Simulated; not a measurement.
# Simulated STM of W(100)-(2x1)-Br, hollow site, part 3 of 3

Wanted: filled- and empty-state images of W(100)-(2x1)-Br, hollow site.

Plane-wave DFT, PBE-D3(BJ), built-in PAW (the session's first sound run).

So far, work function, upper face (eV): step 2 (relaxation) 4.12; step 3 (band densities for the images) 4.13.

### Step 4. Another functional: hamiltonian.xc = "lda"

This step: plane-wave DFT, LDA, built-in PAW; Tersoff-Hamann images, but for the change named below.

The geometry is kept and the functional is LDA; other changes against the main runs: but for the change named below files and no dispersion term, which doesn't act on the electrons.

The input, input.yaml:

```yaml
crystal:
  lattice:
    - [6.32, 0.0, 0.0]
    - [0.0, 3.16, 0.0]
    - [0.0, 0.0, 25.1304408303]
  atoms:
    - { symbol: W, position: [0.0, 0.0, 0.3382352127] }
    - { symbol: W, position: [0.5, 0.0, 0.3382352127] }
    - { symbol: W, position: [0.25, 0.5, 0.4011071699] }
    - { symbol: W, position: [0.75, 0.5, 0.4011071699] }
    - { symbol: W, position: [-0.0048471205, 0.0, 0.463674017] }
    - { symbol: W, position: [0.5048471205, 0.0, 0.463674017] }
    - { symbol: W, position: [0.25, 0.5, 0.5236231979] }
    - { symbol: W, position: [0.75, 0.5, 0.5301615372] }
    - { symbol: W, position: [0.0273003135, 0.0, 0.5868819111] }
    - { symbol: W, position: [0.4726996865, 0.0, 0.5868819111] }
    - { symbol: Br, position: [0.25, 0.5, 0.6628118411] }
kpoints:
  mp_grid: { grid: [10, 20, 1] }
hamiltonian:
  xc: lda
scf:
  occupations: { method: fermi_dirac, width: 0.05 }
  convergence: { dr2_threshold: 1.0e-09 }
  n_extra_bands: 23
efield:
  axis: 3
  dipole_correction: true
  ramp_position: 0.97
  ramp_width: 0.06
output:
  band_densities: [{ e_range: [-0.4, 0] }, { e_range: [0, 0.4] }]
  write_potential: true
  write_density: true
  volumetric_format: npy
```

Command:

```bash
$ dft run input.yaml --threads 4 --pin off --max-ram 6144MiB --backend cpu --events-out ev --progress --plain --runs-dir out
```

Numbers of over 12 decimals in the logs are rounded to 6 here.

What it wrote:

```text
[...]
Crystal: 11 atoms, lattice volume = 501.885 Å³
Basis set: ecut = 420 eV, 9837 PW (Γ)
Bands: 97, of which v1, the nominal top of the filled ones, is band 74 counted from 1 (73 counted from 0)
Symmetry: 4 space group operations
[...]
k-points: 66 of 200
[...]
SCF iter   1: F=—  HF=-103983.294446 eV  |F-HF|=—  |Δ(HF+E_count)|=         —  Δρ=7.62e-3  dr2=1.37e0  ethr=1.77e-3  p=0.026 e·Å  D=9.29e-3 V/Å  ΔV_dip=-0.23 eV  dr2_dipole=3.98e-1  V_vac-E_F(+/−)=4.46/4.70 eV  ⟨swp⟩=9.4  Hψ=31728  notcnv=0  defer=194
[...]
SCF iter  12: F=-103983.193525 eV  HF=-103983.193525 eV  |F-HF|=2.04e-10  |Δ(HF+E_count)|=  6.55e-10  Δρ=2.06e-7  dr2=4.01e-10  ethr=1.00e-12  p=0.009 e·Å  D=3.37e-3 V/Å  ΔV_dip=-0.08 eV  dr2_dipole=5.20e-11  V_vac-E_F(+/−)=4.43/4.51 eV  ⟨swp⟩=13.3  Hψ=21916  notcnv=0
SCF 1 converged in 12 iterations: F = -103983.193525 eV  dr2 = 4.01e-10
[...]
SCF converged after 12 iterations
Free energy (F): -103983.193525 eV
[...]
Internal energy: -103983.113184 eV  (E = F + TS)
E sigma→0 (E₀):  -103983.153354 eV
Entropy (-TS):   -0.080341 eV (-7.304 meV/atom)
Fermi energy:    4.575201 eV
Dipole field:    D = 0.003365 V/Å  (p = 0.009332 e·Å, saw-weighted, corrected)
Work function:   Φ+ = 4.4293 eV   Φ− = 4.5139 eV
[...]
--- Band table (eV; the first three rows and the last of 66) ---
  k-point 0: bands = [... 70 lower, 4.0777, 4.2699, 4.3587, 4.5525, 4.6429, 4.6779, 4.8342, 4.9336, ... 19 higher]
  k-point 1: bands = [... 70 lower, 4.1421, 4.1953, 4.3582, 4.4242, 4.5988, 4.6774, 4.9741, 5.1187, ... 19 higher]
  k-point 2: bands = [... 70 lower, 4.1655, 4.1861, 4.2175, 4.4934, 4.6804, 4.7793, 4.8133, 5.1509, ... 19 higher]
  k-point 65: bands = [... 70 lower, 3.8583, 4.1241, 4.3603, 4.7863, 5.3090, 5.3238, 5.7408, 6.1021, ... 19 higher]
--- Band densities, each state counted as filled ---
  window                                       electrons  max residual (eV)  cut levels
  e_range: [-0.4, 0]                            3.870000             4.6e-6           0
  e_range: [0, 0.4]                             3.520000             3.2e-5           0
```

Run time: 2.1 min. Hardware: 4 threads of Arm Neoverse V2, shared host; peak memory 3.5 GiB.

Numbers from this step:

```
energy at zero smearing        : -103983.1534 eV
work function, upper face      : 4.429 eV
work function, lower face      : 4.514 eV
dipole along the normal        : 0.009332 e·Å
decay constant at -0.4 V       : 1.246 Å⁻¹
decay constant at +0.4 V       : 1.218 Å⁻¹
step between the vacuum levels : -0.08455 eV
```

Tip height over the top atom over a1 and a2. Constant current at the density 4.182e-06 e/Å^3, sample bias -0.4 V.

Values in Å, 12 rows by 16 columns, each cell a mean:
```
3.47 3.56 3.64 3.68 3.69 3.66 3.61 3.52 3.43 3.33 3.27 3.23 3.23 3.26 3.32 3.40
3.47 3.56 3.64 3.68 3.69 3.67 3.61 3.52 3.43 3.33 3.26 3.23 3.22 3.25 3.32 3.40
3.47 3.56 3.64 3.69 3.70 3.67 3.61 3.52 3.42 3.32 3.26 3.22 3.22 3.25 3.31 3.40
3.47 3.56 3.65 3.69 3.70 3.67 3.62 3.52 3.42 3.32 3.25 3.21 3.21 3.24 3.31 3.39
3.47 3.57 3.65 3.70 3.71 3.68 3.62 3.52 3.42 3.31 3.25 3.21 3.20 3.24 3.31 3.39
3.47 3.57 3.65 3.70 3.71 3.68 3.62 3.52 3.42 3.31 3.24 3.20 3.20 3.23 3.30 3.39
3.47 3.57 3.65 3.70 3.71 3.68 3.62 3.52 3.42 3.31 3.24 3.21 3.20 3.23 3.30 3.39
3.47 3.57 3.65 3.69 3.70 3.68 3.62 3.52 3.42 3.32 3.25 3.21 3.21 3.24 3.31 3.39
3.47 3.56 3.65 3.69 3.70 3.67 3.61 3.52 3.42 3.32 3.25 3.22 3.21 3.24 3.31 3.40
3.47 3.56 3.64 3.69 3.70 3.67 3.61 3.52 3.43 3.32 3.26 3.22 3.22 3.25 3.32 3.40
3.47 3.56 3.64 3.68 3.69 3.67 3.61 3.52 3.43 3.33 3.27 3.23 3.23 3.26 3.32 3.40
3.47 3.56 3.64 3.68 3.69 3.66 3.61 3.51 3.43 3.33 3.27 3.23 3.23 3.26 3.32 3.40
```
Columns: a1 from 0 to 0.978; rows upwards: a2 from 0 to 0.958.

Tip height over the top atom over a1 and a2. Constant current at the density 3.430e-06 e/Å^3, sample bias +0.4 V.

Ten even steps from '0' (3.16 Å) to '9' (3.77 Å):
```
35678888765432100000123
45678888765432100000123
45678888875432100000123
45678998875432100000123
45788998876432100000123
45788999876432100000123
45789999876432100000123
46789999876432100000123
46789999876532100000123
46789999876532100000123
46789999976532100000123
46789999986532100000123
46789999976532100000123
46789999876532100000123
46789999876532100000123
46789999876432100000123
45789999876432100000123
45788999876432100000123
45788998876432100000123
45678998875432100000123
45678888875432100000123
45678888765432100000123
35678888765432100000123
35678888765432100001123
```
Columns: a1 from 0 to 0.978; rows upwards: a2 from 0 to 0.958.

The work function comes to 4.43 eV, +0.30 eV from the first level.

### Step 5. Another functional: hamiltonian.xc = "r2scan"

This step: plane-wave DFT, r2SCAN, built-in PAW; Tersoff-Hamann images, but for the change named below.

The geometry is kept and the functional is r2SCAN; other changes against the main runs: but for the change named below files, cutoff 420 → 500 and no dispersion term, which doesn't act on the electrons.

Changes to input.yaml since step 4:

```diff
@@ -20,3 +20,3 @@
 hamiltonian:
-  xc: lda
+  xc: r2scan
 scf:
```

What it wrote:

```text
[...]
Crystal: 11 atoms, lattice volume = 501.885 Å³
Basis set: ecut = 500 eV, 12739 PW (Γ), exchange–correlation on 192×96×768 points (64 copies of the dense FFT grid, shifted against one another)
Bands: 97, of which v1, the nominal top of the filled ones, is band 74 counted from 1 (73 counted from 0)
Symmetry: 4 space group operations
[...]
k-points: 66 of 200
[...]
SCF iter   1: F=—  HF=-106756.946696 eV  |F-HF|=—  |Δ(HF+E_count)|=         —  Δρ=7.40e-3  dr2=1.18e0  dr2_τ=4.86e-1  ethr=1.77e-3  p=0.026 e·Å  D=9.29e-3 V/Å  ΔV_dip=-0.23 eV  dr2_dipole=3.05e-1  V_vac-E_F(+/−)=4.21/4.45 eV  ⟨swp⟩=9.3  Hψ=31193  notcnv=0  defer=287
[...]
SCF iter  13: F=-106757.036836 eV  HF=-106757.036836 eV  |F-HF|=4.66e-10  |Δ(HF+E_count)|=   1.38e-9  Δρ=1.61e-7  dr2=2.71e-10  dr2_τ=2.58e-11  ethr=1.00e-12  p=0.004 e·Å  D=1.40e-3 V/Å  ΔV_dip=-0.04 eV  dr2_dipole=1.53e-15  V_vac-E_F(+/−)=4.15/4.19 eV  ⟨swp⟩=15.1  Hψ=23975  notcnv=0
SCF 1 converged in 13 iterations: F = -106757.036836 eV  dr2 = 2.71e-10
[...]
SCF converged after 13 iterations
Free energy (F): -106757.036836 eV
[...]
Internal energy: -106756.959472 eV  (E = F + TS)
E sigma→0 (E₀):  -106756.998154 eV
Entropy (-TS):   -0.077363 eV (-7.033 meV/atom)
Fermi energy:    4.852533 eV
Dipole field:    D = 0.001401 V/Å  (p = 0.003885 e·Å, saw-weighted, corrected)
Work function:   Φ+ = 4.1516 eV   Φ− = 4.1868 eV
[...]
--- Band table (eV; the first three rows and the last of 66) ---
  k-point 0: bands = [... 70 lower, 4.3677, 4.5822, 4.6531, 4.7930, 4.9180, 4.9388, 5.1149, 5.1858, ... 19 higher]
  k-point 1: bands = [... 70 lower, 4.3679, 4.4830, 4.6605, 4.6729, 4.8652, 4.9711, 5.2602, 5.3988, ... 19 higher]
  k-point 2: bands = [... 70 lower, 4.3971, 4.4342, 4.4456, 4.8098, 4.9467, 5.0540, 5.1149, 5.4837, ... 19 higher]
  k-point 65: bands = [... 70 lower, 3.9211, 4.4272, 4.6441, 5.1756, 5.5871, 5.5954, 6.2006, 6.4949, ... 19 higher]
--- Band densities, each state counted as filled ---
  window                                       electrons  max residual (eV)  cut levels
  e_range: [-0.4, 0]                            3.500000             5.8e-6           0
  e_range: [0, 0.4]                             3.310000             4.5e-5           0
```

Elapsed: 3.9 min, on 4 threads; peak memory 5 GiB.

This step gave:

```
energy at zero smearing        : -106756.9982 eV
work function, upper face      : 4.152 eV
work function, lower face      : 4.187 eV
dipole along the normal        : 0.003885 e·Å
decay constant at -0.4 V       : 1.230 Å⁻¹
decay constant at +0.4 V       : 1.213 Å⁻¹
step between the vacuum levels : -0.03520 eV
```

Tip height over the top atom over a1 and a2. Constant current at the density 3.490e-06 e/Å^3, sample bias -0.4 V.

Ten even steps from '_' (3.27 Å) to '@' (3.69 Å):
```
==++##%%@@@@@@@@@@%%##++==--::....______....::--
==++##%%@@@@@@@@@@%%##++==--::....______....::--
==++##%%@@@@@@@@@@%%##++==--::..__________..::--
==++##%%@@@@@@@@@@%%##++==--::..__________..::--
==++##%%@@@@@@@@@@%%##++==--::..__________..::--
==++##%%@@@@@@@@@@%%##++==--....__________....--
==++##%%@@@@@@@@@@%%##++==::....__________....::
==++##%%@@@@@@@@@@%%##++==::..______________..::
==++##%%@@@@@@@@@@%%##++==::..______________..::
==++##%%@@@@@@@@@@%%##++==::..______________..::
==++##%%@@@@@@@@@@%%##++==::..______________..::
==++##%%@@@@@@@@@@%%##++==::..______________..::
==++##%%@@@@@@@@@@%%##++==::..______________..::
==++##%%@@@@@@@@@@%%##++==::..______________..::
==++##%%@@@@@@@@@@%%##++==::..______________..::
==++##%%@@@@@@@@@@%%##++==::..______________..::
==++##%%@@@@@@@@@@%%##++==::....__________....::
==++##%%@@@@@@@@@@%%##++==--....__________....--
==++##%%@@@@@@@@@@%%##++==--::..__________..::--
==++##%%@@@@@@@@@@%%##++==--::..__________..::--
==++##%%@@@@@@@@@@%%##++==--::..__________..::--
==++##%%@@@@@@@@@@%%##++==--::....______....::--
==++##%%@@@@@@@@@@%%##++==--::....______....::--
==++##%%@@@@@@@@@@%%##++==--::....______....::--
```
Columns: a1 from 0 to 0.958; rows upwards: a2 from 0 to 0.958.

Tip height over the top atom over a1 and a2. Constant current at the density 2.829e-06 e/Å^3, sample bias +0.4 V.

Values in Å, 12 rows by 16 columns, each cell a mean:
```
3.44 3.52 3.61 3.65 3.67 3.65 3.58 3.50 3.40 3.34 3.30 3.29 3.29 3.29 3.31 3.35
3.44 3.53 3.62 3.67 3.68 3.66 3.59 3.51 3.40 3.34 3.30 3.29 3.29 3.29 3.31 3.35
3.45 3.54 3.64 3.69 3.70 3.68 3.61 3.52 3.41 3.34 3.29 3.28 3.28 3.28 3.30 3.35
3.46 3.56 3.66 3.71 3.72 3.70 3.62 3.54 3.42 3.34 3.28 3.27 3.26 3.27 3.30 3.35
3.47 3.57 3.67 3.72 3.74 3.71 3.64 3.55 3.42 3.34 3.28 3.26 3.25 3.26 3.29 3.36
3.48 3.58 3.68 3.73 3.74 3.72 3.64 3.55 3.43 3.34 3.27 3.25 3.25 3.26 3.29 3.36
3.48 3.58 3.68 3.73 3.74 3.72 3.64 3.55 3.43 3.34 3.27 3.25 3.25 3.26 3.29 3.36
3.47 3.57 3.67 3.72 3.73 3.71 3.63 3.54 3.42 3.34 3.28 3.26 3.26 3.26 3.30 3.36
3.46 3.55 3.65 3.70 3.71 3.69 3.62 3.53 3.41 3.34 3.29 3.27 3.27 3.27 3.30 3.35
3.45 3.54 3.63 3.68 3.69 3.67 3.60 3.51 3.41 3.34 3.29 3.28 3.28 3.28 3.31 3.35
3.44 3.52 3.61 3.66 3.67 3.65 3.58 3.50 3.40 3.34 3.30 3.29 3.29 3.29 3.31 3.35
3.43 3.52 3.61 3.65 3.67 3.64 3.57 3.50 3.40 3.34 3.30 3.29 3.29 3.30 3.31 3.35
```
Columns: a1 from 0 to 0.958; rows upwards: a2 from 0 to 0.958.

The work function comes to 4.15 eV, +0.02 eV from the first level.

### Step 6. The same run with other settings

This step: plane-wave DFT, PBE-D3(BJ), built-in PAW; Tersoff-Hamann images.

A run with a changed input: it repeats the earlier run that gave the images with kpoints.mp_grid.grid from [10, 20, 1] to [3, 5, 1]; its output block differs too.

Changes to input.yaml since step 5:

```diff
@@ -18,5 +18,6 @@
 kpoints:
-  mp_grid: { grid: [10, 20, 1] }
+  mp_grid: { grid: [3, 5, 1] }
 hamiltonian:
-  xc: r2scan
+  xc: pbe
+  dispersion: d3bj
 scf:
```

What it wrote:

```text
[...]
Crystal: 11 atoms, lattice volume = 501.885 Å³
Basis set: ecut = 420 eV, 9837 PW (Γ)
Bands: 97, of which v1, the nominal top of the filled ones, is band 74 counted from 1 (73 counted from 0)
Symmetry: 4 space group operations
[...]
k-points: 6 of 15
[...]
SCF iter   1: F=—  HF=-106628.633235 eV  |F-HF|=—  |Δ(HF+E_count)|=         —  Δρ=6.67e-3  dr2=1.41e0  ethr=1.77e-3  p=0.026 e·Å  D=9.29e-3 V/Å  ΔV_dip=-0.23 eV  dr2_dipole=4.63e-1  V_vac-E_F(+/−)=4.09/4.32 eV  ⟨swp⟩=9.3  Hψ=2773  notcnv=0  defer=16
[...]
SCF iter  13: F=-106628.556570 eV  HF=-106628.556570 eV  |F-HF|=6.98e-10  |Δ(HF+E_count)|=   2.66e-9  Δρ=2.07e-7  dr2=8.53e-10  ethr=1.00e-12  p=0.007 e·Å  D=2.52e-3 V/Å  ΔV_dip=-0.06 eV  dr2_dipole=6.46e-11  V_vac-E_F(+/−)=4.16/4.23 eV  ⟨swp⟩=12.5  Hψ=2330  notcnv=0
SCF 1 converged in 13 iterations: F = -106628.556570 eV  dr2 = 8.53e-10
[...]
SCF converged after 13 iterations
Free energy (F): -106628.556570 eV
[...]
Internal energy: -106628.474930 eV  (E = F + TS)
E sigma→0 (E₀):  -106628.515750 eV
Entropy (-TS):   -0.081641 eV (-7.422 meV/atom)
Fermi energy:    4.878953 eV
Dipole field:    D = 0.002515 V/Å  (p = 0.006975 e·Å, saw-weighted, corrected)
Work function:   Φ+ = 4.1630 eV   Φ− = 4.2261 eV
[...]
--- Band table (eV; the first three rows and the last of 6) ---
  k-point 0: bands = [... 70 lower, 4.3994, 4.5770, 4.6699, 4.8600, 4.9477, 4.9950, 5.1684, 5.2577, ... 19 higher]
  k-point 1: bands = [... 70 lower, 4.3002, 4.3487, 4.5705, 4.7563, 5.1581, 5.3361, 5.5486, 5.6806, ... 19 higher]
  k-point 2: bands = [... 70 lower, 4.3665, 5.0537, 5.3863, 5.5793, 5.7338, 5.9476, 6.0397, 6.2642, ... 19 higher]
  k-point 5: bands = [... 70 lower, 4.3892, 4.7365, 4.8684, 5.1231, 5.3458, 5.6343, 5.7535, 5.9766, ... 19 higher]
--- Band densities, each state counted as filled ---
  window                                       electrons  max residual (eV)  cut levels
  e_range: [-0.4, 0]                            3.866667             2.3e-6           0
  e_range: [0, 0.4]                             3.200000             1.5e-5           0
```

It took 12 s on 4 threads; peak memory 1.3 GiB; 48 s of CPU time.

```
                                      quantity  this run  earlier run  difference
                work function, upper face (eV)     4.163        4.130       0.033
                work function, lower face (eV)     4.226        4.223      0.0036
                 dipole along the normal (e·Å)  0.006975      0.01024     -0.0033
                decay constant at -0.4 V (Å⁻¹)     1.181        1.204      -0.022
corrugation at -0.4 V, setpoint from 3.5 Å (Å)    0.4156       0.5041      -0.088
                decay constant at +0.4 V (Å⁻¹)     1.177        1.176      6.6e-4
corrugation at +0.4 V, setpoint from 3.5 Å (Å)    0.5522       0.6286      -0.076
```

What moves beyond 0.01 in its unit (for the dipole 0.5 % and 5e-5 e·Å, for corrugations under 0.1 Å a tenth of their size): dipole along the normal (-0.00326 e·Å), corrugation at -0.4 V, setpoint from 3.5 Å (-0.0884 Å), corrugation at +0.4 V, setpoint from 3.5 Å (-0.0764 Å), work function, upper face (+0.0332 eV) and decay constant at -0.4 V (-0.0225 Å⁻¹).

The change shows in the results, which are not taken further.

### Step 7. Varying the input

Another changed input: it repeats the earlier run that gave the images with total_charge to -1; its output block differs too.

Changes to input.yaml since step 6:

```diff
@@ -18,3 +18,3 @@
 kpoints:
-  mp_grid: { grid: [3, 5, 1] }
+  mp_grid: { grid: [10, 20, 1] }
 hamiltonian:
@@ -36 +36,2 @@
   volumetric_format: npy
+total_charge: -1
```

What it wrote:

```text
Error: efield: with total_charge ≠ 0 without external_charges — the saw-weighted dipole of a charged cell depends on the ramp position (the isolated-slab reference a dipole correction restores does not exist for a charged slab), so the field energy is ill-defined under the jellium convention; neutralise the cell or drop the efield: block, which crystal.periodic lets a charged slab do
```

It took 0.02 s on 4 threads; peak memory 0.032 GiB.

The program refused the input before any cycle.

The program's message: “Error: efield: with total_charge ≠ 0 without external_charges — the saw-weighted dipole of a charged cell depends on the ramp position (the isolated-slab reference a dipole correction restores does no …”

### Step 8. What came out

| Quantity | Value |
| --- | --- |
| work function | 4.13 eV |
| filled states, sample bias -0.05 V, setpoint the mean density at 3.5 Å | corrugation 0.29 Å, highest over Br |
| filled states, sample bias -0.4 V, setpoint the mean density at 3.5 Å | corrugation 0.50 Å, highest over Br |
| filled states, sample bias -1.2 V, setpoint the mean density at 3.5 Å | corrugation 0.62 Å, highest over Br |
| empty states, sample bias +0.05 V, setpoint the mean density at 3.5 Å | corrugation 0.29 Å, highest over Br |
| empty states, sample bias +0.4 V, setpoint the mean density at 3.5 Å | corrugation 0.63 Å, highest over Br |
| empty states, sample bias +1.2 V, setpoint the mean density at 3.5 Å | corrugation 0.90 Å, highest over Br |

**Reading.** The bright spots lie over Br in the filled states and over Br in the empty states, with corrugations from 0.29 to 0.90 Å. Between 3 and 5 Å the density falls as exp(−2κz) with κ from 1.11 to 1.22 Å⁻¹, so the current drops by a factor of 9.1 to 11 per ångström. Windows of 0.1 eV or less hold few states of the mesh, so their images are sensitive to sampling. The Tersoff-Hamann model takes an s-wave tip and leaves out forces between tip and sample. The in-plane cell was held at the value typed in, not relaxed. Spin-orbit coupling is left out, which matters for the bands of elements this heavy.

[Logs are printed without paths, hosts, clocks, repeated set-up lines and the standing remarks that a program may print on its own settings, such as how far it seeks lower states.]

[Hosts, paths, dates, database ids (printed as entryN), source tags and the programs' standing remarks are cut or masked in the printed files.]
